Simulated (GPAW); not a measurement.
# Ballistic transport through a C chain with an Ag atom bridging one bond, cheap and dear, part 2 of 2

Wanted: the zero-bias transmission of a C chain with an Ag atom bridging one bond on a ladder of levels, with run times.

GPAW 26.7.0; GPAW LCAO, PAW setups; Landauer transmission from Green's functions with principal layers (ASE), zero bias.

So far, transmission at the Fermi level (one spin): step 2 (double-zeta polarised basis, PBE, GPAW) 1.91; step 3 (basis szp(dzp), PBE, GPAW) 1.89; step 4 (basis sz(dzp), PBE, GPAW) 1.87; step 5 (RPBE) 1.91.

## (8) Potential alignment off, smearing 0.2, temperature 1000

Without the shift, lead and junction are matched by their Fermi levels alone. Smearing helps the SCF of a metal converge, but it blurs occupations at band edges near the Fermi level. Temperature enters only through the Fermi window.

This step: GPAW LCAO, PAW setups; Landauer transmission from Green's functions with principal layers (ASE), zero bias (GPAW 26.7.0).

run.py reads:

```python
import json
import numpy as np
from ase import Atoms
from ase.transport.calculators import TransportCalculator
from gpaw import GPAW, FermiDirac
from gpaw.lcao.tools import get_lcao_hamiltonian
from scipy.linalg import eigh

# The junction with lead layers at both ends, along the third cell vector
device = Atoms(
    ['C', 'C', 'C', 'C', 'C', 'C', 'Ag', 'C', 'C', 'C', 'C', 'C', 'C'],
    positions=[
        [4.50000, 4.50000, 0.64000],
        [4.50000, 4.50000, 1.92000],
        [4.50000, 4.50000, 3.20000],
        [4.50000, 4.50000, 4.48000],
        [4.50000, 4.50000, 5.76000],
        [4.50000, 4.50000, 7.04000],
        [6.26538, 4.50000, 7.78000],
        [4.50000, 4.50000, 8.52000],
        [4.50000, 4.50000, 9.80000],
        [4.50000, 4.50000, 11.08000],
        [4.50000, 4.50000, 12.36000],
        [4.50000, 4.50000, 13.64000],
        [4.50000, 4.50000, 14.92000]],
    cell=[[9.0, 0.0, 0.0], [0.0, 9.0, 0.0], [0.0, 0.0, 15.56]],
    pbc=True)

# One principal layer of the lead: the first 4 atoms of the device
lead = Atoms(
    ['C', 'C', 'C', 'C'],
    positions=[
        [4.50000, 4.50000, 0.64000],
        [4.50000, 4.50000, 1.92000],
        [4.50000, 4.50000, 3.20000],
        [4.50000, 4.50000, 4.48000]],
    cell=[[9.0, 0.0, 0.0], [0.0, 9.0, 0.0], [0.0, 0.0, 5.12]],
    pbc=True)

settings = dict(mode='lcao', basis='dzp', xc='PBE', h=0.2,
                occupations=FermiDirac(0.2), maxiter=250,
                mixer=dict(beta=0.1, nmaxold=8, weight=100.0),
                convergence=dict(density=0.0001))
energies = np.arange(-3, 3 + 1e-9, 0.075)
eta = 0.0001
n1, n2 = 1, 1
# k and -k transmit alike, so half of the mesh across the current serves
mesh = [(i, j) for i in range(n1) for j in range(n2) if (i, j) <= (-i % n1, -j % n2)]
weights = np.array([1 if (i, j) == (-i % n1, -j % n2) else 2 for i, j in mesh]) / (n1 * n2)

# [... helper functions left out ...]
fermi_lead = ground_state(lead, (1, 1, 22), 'lead.txt')
fermi_device = ground_state(device, (1, 1, 5), 'device.txt')
# [... loop over the mesh left out, but for ...]
        # Lead and device are aligned by their Fermi levels alone
        shift = 0.0
# [...]
kT = 8.617333e-5 * 1000
bias = [0.1, 0.2, 0.5, 1.0, 1.5, 2.0]
# [... integrals and printing left out ...]
```

Command:

```sh
$ OMP_NUM_THREADS=1 OPENBLAS_NUM_THREADS=1 python run.py
```

What it wrote:

```text
basis functions: device 183, principal layer 52
Fermi level: lead -4.2161 eV, device -3.3613 eV; lead shifted by 0.0000 eV
largest coupling past the next layer 1.03e-04 eV, largest misfit of the first layer 0.248 eV
  E-E_F (eV)   T (one spin)  [channel counts left out]
    -3.000    1.6986e+00
    -2.925    1.7165e+00
    -2.850    1.7332e+00
    -2.775    1.7484e+00
    -2.700    1.7623e+00
    -2.625    1.7749e+00
    -2.550    1.7863e+00
    -2.475    1.7965e+00
    -2.400    1.8055e+00
    -2.325    1.8135e+00
    -2.250    1.8205e+00
    -2.175    1.8267e+00
    -2.100    1.8321e+00
    -2.025    1.8368e+00
    -1.950    1.8410e+00
    -1.875    1.8446e+00
[...]
2.475    1.7757e+00
     2.550    1.7715e+00
     2.625    1.7672e+00
     2.700    1.7629e+00
     2.775    1.7584e+00
     2.850    1.7539e+00
     2.925    1.7493e+00
     3.000    1.7444e+00
conductance at 1000 K: 1.9033 G0 a cell; thermopower 1.095 uV/K
current from the zero-bias T(E) at 0.1 V: 14.744 uA
current from the zero-bias T(E) at 0.2 V: 29.473 uA
current from the zero-bias T(E) at 0.5 V: 73.346 uA
current from the zero-bias T(E) at 1.0 V: 142.82 uA
current from the zero-bias T(E) at 1.5 V: 206.23 uA
current from the zero-bias T(E) at 2.0 V: 273.17 uA
```

Elapsed: 23 s, on 1 thread of Arm Neoverse V2, shared host; peak memory 0.55 GiB.

This step gave:

* conductance: 1.903 G₀
* largest misfit of the first principal layer: 0.2483 eV
* shift that aligns the lead: 0 eV
* transmission at the Fermi level (one spin): 1.911

One spin. Transmission, zone mean against energy, zero at the Fermi level:

| energy (eV) | transmission, zone mean |
| --- | --- |
| -3.00 | 1.70 |
| -2.77 | 1.75 |
| -2.55 | 1.79 |
| -2.40 | 1.81 |
| -2.17 | 1.83 |
| -1.95 | 1.84 |
| -1.73 | 1.85 |
| -1.57 | 1.86 |
| -1.35 | 1.86 |
| -1.12 | 1.87 |
| -0.90 | 1.88 |
| -0.75 | 1.88 |
| -0.53 | 1.89 |
| -0.30 | 1.90 |
| -0.07 | 1.91 |
| 0.00 | 1.91 |
| 0.07 | 1.91 |
| 0.30 | 1.88 |
| 0.53 | 1.36 |
| 0.75 | 1.44 |
| 0.90 | 1.68 |
| 1.12 | 1.78 |
| 1.35 | 1.80 |
| 1.57 | 1.81 |
| 1.73 | 1.81 |
| 1.95 | 1.80 |
| 2.17 | 1.79 |
| 2.40 | 1.78 |
| 2.55 | 1.77 |
| 2.77 | 1.76 |
| 3.00 | 1.74 |

Not self-consistent under bias; the bias window is split evenly. Current through one cell, from the zero-bias transmission against bias:

| bias (V) | current through one cell, from the zero-bias transmission (μA) |
| --- | --- |
| 0.100 | 14.7 |
| 0.200 | 29.5 |
| 0.500 | 73.3 |
| 1.000 | 143 |
| 1.500 | 206 |
| 2.000 | 273 |

The transmission of the three most open eigenchannels by energy, zero at the Fermi level:

| energy (eV) | channel 1 | channel 2 | channel 3 |
| --- | --- | --- | --- |
| -3.00 | 0.995 | 0.703 | 2.0e-11 |
| -2.77 | 0.997 | 0.751 | 2.1e-11 |
| -2.55 | 0.998 | 0.788 | 2.2e-11 |
| -2.40 | 0.998 | 0.808 | 2.2e-11 |
| -2.17 | 0.998 | 0.829 | 2.3e-11 |
| -1.95 | 0.997 | 0.844 | 2.4e-11 |
| -1.73 | 0.996 | 0.854 | 2.5e-11 |
| -1.57 | 0.996 | 0.860 | 2.6e-11 |
| -1.35 | 0.995 | 0.867 | 2.7e-11 |
| -1.12 | 0.994 | 0.875 | 2.8e-11 |
| -0.90 | 0.994 | 0.882 | 2.9e-11 |
| -0.75 | 0.995 | 0.887 | 3.0e-11 |
| -0.53 | 0.997 | 0.895 | 3.1e-11 |
| -0.30 | 0.998 | 0.902 | 3.2e-11 |
| -0.07 | 1.000 | 0.909 | 3.3e-11 |
| 0.00 | 0.999 | 0.912 | 3.3e-11 |
| 0.07 | 0.998 | 0.914 | 3.4e-11 |
| 0.30 | 0.965 | 0.919 | 3.4e-11 |
| 0.53 | 0.923 | 0.440 | 2.5e-11 |
| 0.75 | 0.925 | 0.520 | 5.3e-11 |
| 0.90 | 0.926 | 0.757 | 4.9e-11 |
| 1.12 | 0.925 | 0.852 | 5.0e-11 |
| 1.35 | 0.924 | 0.880 | 5.2e-11 |
| 1.57 | 0.921 | 0.888 | 5.5e-11 |
| 1.73 | 0.919 | 0.889 | 5.7e-11 |
| 1.95 | 0.916 | 0.885 | 6.2e-11 |
| 2.17 | 0.913 | 0.878 | 6.7e-11 |
| 2.40 | 0.911 | 0.869 | 7.3e-11 |
| 2.55 | 0.910 | 0.861 | 7.9e-11 |
| 2.77 | 0.910 | 0.848 | 8.9e-11 |
| 3.00 | 0.914 | 0.830 | 1.0e-10 |

With these changes, and at 1000 K in place of 300 K, the conductance is 1.90 G₀ against 1.91 in the dzp run; T at the Fermi level, which temperature doesn't enter, is 1.91 against 1.91.

## (9) K-points along the lead 4, smearing 0.025, broadening 1e-05

The lead's own mesh along the current sets its density and potential; where the lead is aligned to the junction's end layer, a rigid shift drops out. Smearing helps the SCF of a metal converge, but it blurs occupations at band edges near the Fermi level. The broadening keeps the Green's functions finite; too large a value absorbs electrons where channels are open and leaks them where none are.

Changes to run.py since step 8:

```diff
@@ -40,3 +40,3 @@
 settings = dict(mode='lcao', basis='dzp', xc='PBE', h=0.2,
-                occupations=FermiDirac(0.2), maxiter=250,
+                occupations=FermiDirac(0.025), maxiter=250,
                 mixer=dict(beta=0.1, nmaxold=8, weight=100.0),
@@ -44,3 +44,3 @@
 energies = np.arange(-3, 3 + 1e-9, 0.075)
-eta = 0.0001
+eta = 1e-05
 n1, n2 = 1, 1
@@ -51,9 +51,9 @@
 # [... helper functions left out ...]
-fermi_lead = ground_state(lead, (1, 1, 22), 'lead.txt')
+fermi_lead = ground_state(lead, (1, 1, 4), 'lead.txt')
 fermi_device = ground_state(device, (1, 1, 5), 'device.txt')
 # [... loop over the mesh left out, but for ...]
-        # Lead and device are aligned by their Fermi levels alone
-        shift = 0.0
+        # Shift the lead onto the potential of the device's first layer
+        shift = ((H[:, 0, 0] - H0[:, 0, 0]) / S0[0, 0]).real.mean()
 # [...]
-kT = 8.617333e-5 * 1000
+kT = 8.617333e-5 * 300
 bias = [0.1, 0.2, 0.5, 1.0, 1.5, 2.0]
```

What it wrote:

```text
basis functions: device 183, principal layer 52
Fermi level: lead -4.2177 eV, device -3.2049 eV; lead shifted by -0.1908 eV
largest coupling past the next layer 1.03e-04 eV, largest misfit of the first layer 0.177 eV
  E-E_F (eV)   T (one spin)  [channel counts left out]
    -3.000    1.7420e+00
    -2.925    1.7531e+00
    -2.850    1.7635e+00
    -2.775    1.7732e+00
    -2.700    1.7823e+00
    -2.625    1.7908e+00
    -2.550    1.7987e+00
    -2.475    1.8061e+00
    -2.400    1.8131e+00
    -2.325    1.8196e+00
    -2.250    1.8257e+00
    -2.175    1.8314e+00
    -2.100    1.8368e+00
    -2.025    1.8419e+00
    -1.950    1.8466e+00
    -1.875    1.8511e+00
[...]
2.475    1.7793e+00
     2.550    1.7756e+00
     2.625    1.7715e+00
     2.700    1.7672e+00
     2.775    1.7625e+00
     2.850    1.7573e+00
     2.925    1.7516e+00
     3.000    1.7452e+00
conductance at 300 K: 1.8955 G0 a cell; thermopower 0.8763 uV/K
current from the zero-bias T(E) at 0.1 V: 14.678 uA
current from the zero-bias T(E) at 0.2 V: 29.299 uA
current from the zero-bias T(E) at 0.5 V: 71.632 uA
current from the zero-bias T(E) at 1.0 V: 132.05 uA
current from the zero-bias T(E) at 1.5 V: 199.49 uA
current from the zero-bias T(E) at 2.0 V: 270.11 uA
```

The job ended after 21 s (1 thread; peak memory 0.55 GiB).

The run finished with changed settings (lead_nz = 4, width = 0.025 and eta = 1e-05); it serves as a test.

The two runs compared:

| quantity | this run | sound run | difference |
| --- | --- | --- | --- |
| conductance (G₀) | 1.8955 | 1.9073 | -0.0118 |
| largest coupling past the next principal layer (eV) | 1.025e-4 | 1.025e-4 | -1.5e-9 |
| largest misfit of the first principal layer (eV) | 0.17730 | 0.17714 | 1.6e-4 |
| shift that aligns the lead (eV) | -0.19079 | -0.11566 | -0.0751 |
| transmission at the Fermi level (one spin) | 1.8993 | 1.9085 | -0.00924 |

The two runs differ clearly in the shift that aligns the lead: -0.191 eV against -0.116 eV.

## (10) Outcome

- conductance: 1.91 G₀
- transmission at the Fermi level, mean of the spins: 1.91
- thermopower: about 0 (under 1.5 μV/K)

In the dzp basis the junction conducts 1.91 G₀ at 300 K, with T = 1.91 a spin at the Fermi level; the sz basis reaches that conductance within 10 %. At the Fermi level two eigenchannels carry the current (1.00 and 0.91). Measured against the first run (dzp), the nearest curve is that of dzp-RPBE (r.m.s. 0.014) and the farthest that of sz (0.24). Over the compared runs wall time goes from 12 s (sz) to 23 s (dzp), on a shared host. The geometry was built from estimated bond lengths and not relaxed, so the numbers describe this model structure. The run had no spin polarisation, so a magnetic state, which chains and small molecules with open shells often have, wasn't tested. The lead had to be shifted by -0.12 eV to meet the junction cell, whose ends are therefore not quite neutral; features of T(E) can be displaced by about as much. An evenly spaced straight chain is an idealisation: free chains tend to dimerise, zigzag or, where a band edge lies near the Fermi level, turn magnetic. The currents use the zero-bias T(E) throughout, which holds only while the bias is small against the distance to the nearest feature. The energy step is wider than the thermal energy, so the conductance and thermopower rest on interpolation of T(E).

[Logs are printed without paths, hosts, clocks, repeated set-up lines and the standing remarks that a program may print on its own settings, such as how far it seeks lower states.]

[Hosts, paths, dates, database ids (printed as entryN), source tags and the programs' standing remarks are cut or masked in the printed files.]
